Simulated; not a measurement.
# Mo(100) / 4 layers W(100) / Mo(100): conductance against the plane-wave cutoff

Aim: how far does the plane-wave cutoff move the conductance of Mo(100) / 4 layers W(100) / Mo(100), and what does each rung cost?

Program: an electronic-structure code. Level of theory: plane-wave DFT, PBE, PAW files; ballistic transport by layer matching (Landauer), zero bias. Results are calculated unless marked as measured.

Most raw output is cut from this account.

## (1) Starting point

The cell holds 14 atoms: 10 Mo and 4 W. Cell: a = 3.147 Å, b = 3.147 Å, c = 22.136 Å, α = 90.0°, β = 90.0°, γ = 90.0°. It derives from Mo and W. Regions: lead, 10 atoms (10 Mo); films, 4 atoms (4 W). The structure is stacked along c, and the current runs across the ab planes.

## (2) Rung 1

This rung of a ladder sets the plane-wave cutoff to 150 eV, coarser than advised. Energies from -0.27 to 0.27 eV in steps of 0.036 eV cover the slope of the Fermi function at 300 K, so the program can form a conductance.

The input, input.yaml:

```yaml
crystal:
  lattice:
    - [3.147, 0.0, 0.0]
    - [0.0, 3.147, 0.0]
    - [0.0, 0.0, 22.136405219]
  atoms:
    - { symbol: Mo, position: [0.0, 0.0, 0.035541001] }
    - { symbol: Mo, position: [0.5, 0.5, 0.106623003] }
    - { symbol: Mo, position: [0.0, 0.0, 0.177705005] }
    - { symbol: Mo, position: [0.5, 0.5, 0.248787007] }
    - { symbol: Mo, position: [0.0, 0.0, 0.319869009] }
    - { symbol: W, position: [0.5, 0.5, 0.3915575075] }
    - { symbol: W, position: [0.0, 0.0, 0.4638525025] }
    - { symbol: W, position: [0.5, 0.5, 0.5361474975] }
    - { symbol: W, position: [0.0, 0.0, 0.6084424925] }
    - { symbol: Mo, position: [0.5, 0.5, 0.680130991] }
    - { symbol: Mo, position: [0.0, 0.0, 0.751212993] }
    - { symbol: Mo, position: [0.5, 0.5, 0.822294995] }
    - { symbol: Mo, position: [0.0, 0.0, 0.893376997] }
    - { symbol: Mo, position: [0.5, 0.5, 0.964458999] }
kpoints:
  mp_grid: { grid: [10, 10, 2] }
hamiltonian:
  xc: pbe
scf:
  occupations: { method: fermi_dirac, width: 0.1 }
output:
  transmission:
    leads: [[0, 1]]
    kmesh: [16, 16]
    e_range: [-0.27, 0.27]
    de: 0.036
basis:
  ecutwfc: 150
```

The run is started by

```sh
$ dft run input.yaml --threads 4 --pin off --max-ram 8192MiB --backend cpu --events-out ev --progress --plain --runs-dir out
```

The job ended after 20 s (4 threads of AMD EPYC 7R43, shared host; peak memory 0.64 GiB).

The run finished; it serves as a test, and its numbers are not taken as the result.

## (3) Rung 2

This rung of a ladder sets the plane-wave cutoff to 200 eV, coarser than advised.

Edit input.yaml of step 2 so:

```diff
@@ -33,2 +33,2 @@
 basis:
-  ecutwfc: 150
+  ecutwfc: 200
```

It took 18 s on 4 threads; peak memory 0.73 GiB; 58 s of CPU time.

The run finished; it serves as a test, and its numbers are not taken as the result.

## (4) Rung 3

This rung of a ladder sets the plane-wave cutoff to 250 eV, coarser than advised.

Edit input.yaml of step 3 so:

```diff
@@ -33,2 +33,2 @@
 basis:
-  ecutwfc: 200
+  ecutwfc: 250
```

Elapsed: 22 s, on 4 threads; peak memory 0.84 GiB; 71 s of CPU time.

The run finished; it serves as a test, and its numbers are not taken as the result.

## (5) Rung 4

This rung of a ladder sets the plane-wave cutoff to 300 eV, coarser than advised.

Edit input.yaml of step 4 so:

```diff
@@ -33,2 +33,2 @@
 basis:
-  ecutwfc: 250
+  ecutwfc: 300
```

It took 28 s on 4 threads; peak memory 0.96 GiB.

The run finished; it serves as a test, and its numbers are not taken as the result.

## (6) Rung 5

This rung of a ladder sets the plane-wave cutoff to 360 eV, coarser than advised.

Edit input.yaml of step 5 so:

```diff
@@ -33,2 +33,2 @@
 basis:
-  ecutwfc: 300
+  ecutwfc: 360
```

The job ended after 35 s (4 threads; peak memory 1.1 GiB; 2 min of CPU time).

The run finished; it serves as a test, and its numbers are not taken as the result.

## (7) Rung 6

This rung of a ladder sets the plane-wave cutoff to 420 eV.

Edit input.yaml of step 6 so:

```diff
@@ -33,2 +33,2 @@
 basis:
-  ecutwfc: 360
+  ecutwfc: 420
```

It took 54 s on 4 threads; peak memory 1.3 GiB; 2.8 min of CPU time.

Numbers from this step:

| Item | Value |
| --- | --- |
| free energy | -91099.5926 eV |
| energy at zero smearing | -91099.4561 eV |
| Fermi energy | 21.60 eV |
| cell area | 9.904 Å² |
| step of the lead's potential | 0.9 meV |
| ballistic conductance of the lead | 1.30e15 S/m² |
| estimated errors of the lead's conductance | 0, 10.5, 0.1 % (band edges, k-mesh, distance from neutral) |
| lead conductance per cell | 1.667 G₀ |
| conductance of the junction | 1.00e15 S/m² |
| junction conductance per cell | 1.278 G₀ |
| estimated errors of the junction's conductance | 0.1, 0, 10.3, 0.2, 0.1 % (energy step, band edges, k-mesh, leads' steps, distance from neutral) |
| area resistance that the stack adds (contact term taken off, spin by spin) | 0.2332 fΩ m² |

Per spin. The transmission, zone mean by energy, zero at the Fermi level:

| energy (eV) | transmission, zone mean |
| --- | --- |
| -0.270 | 1.27 |
| -0.234 | 1.25 |
| -0.198 | 1.24 |
| -0.162 | 1.26 |
| -0.126 | 1.25 |
| -0.090 | 1.28 |
| -0.054 | 1.26 |
| -0.018 | 1.25 |
| 0.018 | 1.28 |
| 0.054 | 1.31 |
| 0.090 | 1.32 |
| 0.126 | 1.33 |
| 0.162 | 1.35 |
| 0.198 | 1.50 |
| 0.234 | 1.56 |
| 0.270 | 1.62 |

The lead's potential steps by 0.9 meV from period to period, small in itself. The program estimates the junction's conductance to 10 % from the k-mesh, 0.1 % from the leads' distance from neutral and 0.2 % from their steps.

## (8) Rung 7

This rung of a ladder sets the plane-wave cutoff to 500 eV.

Edit input.yaml of step 7 so:

```diff
@@ -33,2 +33,2 @@
 basis:
-  ecutwfc: 420
+  ecutwfc: 500
```

It took 58 s on 4 threads; peak memory 1.6 GiB; 3.5 min of CPU time.

Numbers from this step:

```yaml
free_energy: -91099.6069 eV
energy_at_zero_smearing: -91099.4704 eV
step_of_the_lead_s_potential: 0.8 meV
area_resistance_that_the_stack_adds_contact_term_taken_off_spin_by_spin: 0.2333 fΩ m²
```

The conductance of the junction is 1.0e15 S/m², 0.020 % under the 1.0e15 S/m² of the last finished run, within the error estimates, leads' steps apart, of 10 and 10 %.

## (9) Rung 8

This rung of a ladder sets the plane-wave cutoff to 600 eV.

Edit input.yaml of step 8 so:

```diff
@@ -33,2 +33,2 @@
 basis:
-  ecutwfc: 500
+  ecutwfc: 600
```

Wall time 80 s (4 threads); peak memory 1.9 GiB; 4.9 min of CPU time.

Numbers from this step:

```
free energy                                                                : -91099.6092 eV
energy at zero smearing                                                    : -91099.4726 eV
area resistance that the stack adds (contact term taken off, spin by spin) : 0.2334 fΩ m²
```

Per spin. The transmission, zone mean by energy, zero at the Fermi level:

```csv
energy (eV),"transmission, zone mean"
-0.270,1.27
-0.234,1.25
-0.198,1.24
-0.162,1.26
-0.126,1.25
-0.090,1.28
-0.054,1.26
-0.018,1.25
0.018,1.28
0.054,1.31
0.090,1.32
0.126,1.33
0.162,1.35
0.198,1.50
0.234,1.56
0.270,1.62
```

The conductance of the junction is 1.0e15 S/m², 0.0040 % under the 1.0e15 S/m² of the last finished run, within the error estimates, leads' steps apart, of 10 and 10 %.

## (10) The ladder

Times are for 4 threads of AMD EPYC 7R43, shared host. Results by setting:

| no. | rung (eV) | conductance of the junction (S/m²) | area resistance that the stack adds (contact term taken off, spin by spin) (fΩ m²) | time | memory (GiB) |
| --- | --- | --- | --- | --- | --- |
| 1 | 420 | 1.00e15 | 0.2332 | 54 s | 1.3 |
| 2 | 500 | 1.00e15 | 0.2333 | 58 s | 1.6 |
| 3 | 600 | 1.00e15 | 0.2334 | 80 s | 1.9 |

The runs together. The transmission, zone mean, 420 = 500 = 600 by energy, zero at the Fermi level:

```csv
energy (eV),"transmission, zone mean, 420 = 500 = 600"
-0.270,1.27
-0.234,1.25
-0.198,1.24
-0.162,1.26
-0.126,1.25
-0.090,1.28
-0.054,1.26
-0.018,1.25
0.018,1.28
0.054,1.31
0.090,1.32
0.126,1.33
0.162,1.35
0.198,1.50
0.234,1.56
0.270,1.62
```

## (11) What came out

```json
{
  "conductance, plane-wave cutoff 420": "1.000×10¹⁵ S/m²",
  "conductance, plane-wave cutoff 500": "0.9999×10¹⁵ S/m²",
  "conductance, plane-wave cutoff 600": "0.9999×10¹⁵ S/m²"
}
```

In words: Over the ladder the conductance spans 36 %. Distance from the last rung (600, 80 s): 150: 36 % in 20 s; 200: 29 % in 18 s; 250: 2.3 % in 22 s; 300: 1.0 % in 28 s; 360: 0.044 % in 35 s; 420: 0.024 % in 54 s; 500: 0.0040 % in 58 s. From 300 on, every rung lies within 2 % of the last, at 36 % of its time. That rung is coarser than advised, so other results of it aren't to be trusted. The area resistance, a difference of two terms and so more sensitive, spans 0.233 to 0.233 fΩ m² over the rungs at advised settings. The last rung is a reference, not a proven limit, and errors from the settings that all rungs share don't show in this ladder. Spin-orbit coupling is left out, which matters for W. Among the rungs at advised settings, the program's error estimate for the conductance, leads' steps apart, is near 10 %. W(100) is compressed by 0.56 % in plane to fit Mo(100), at its own atomic volume.

[Logs are printed without paths, hosts, clocks, repeated set-up lines and the standing remarks that a program may print on its own settings, such as how far it seeks lower states.]

[Hosts, paths, dates, database ids (printed as entryN), source tags and the programs' standing remarks are cut or masked in the printed files.]
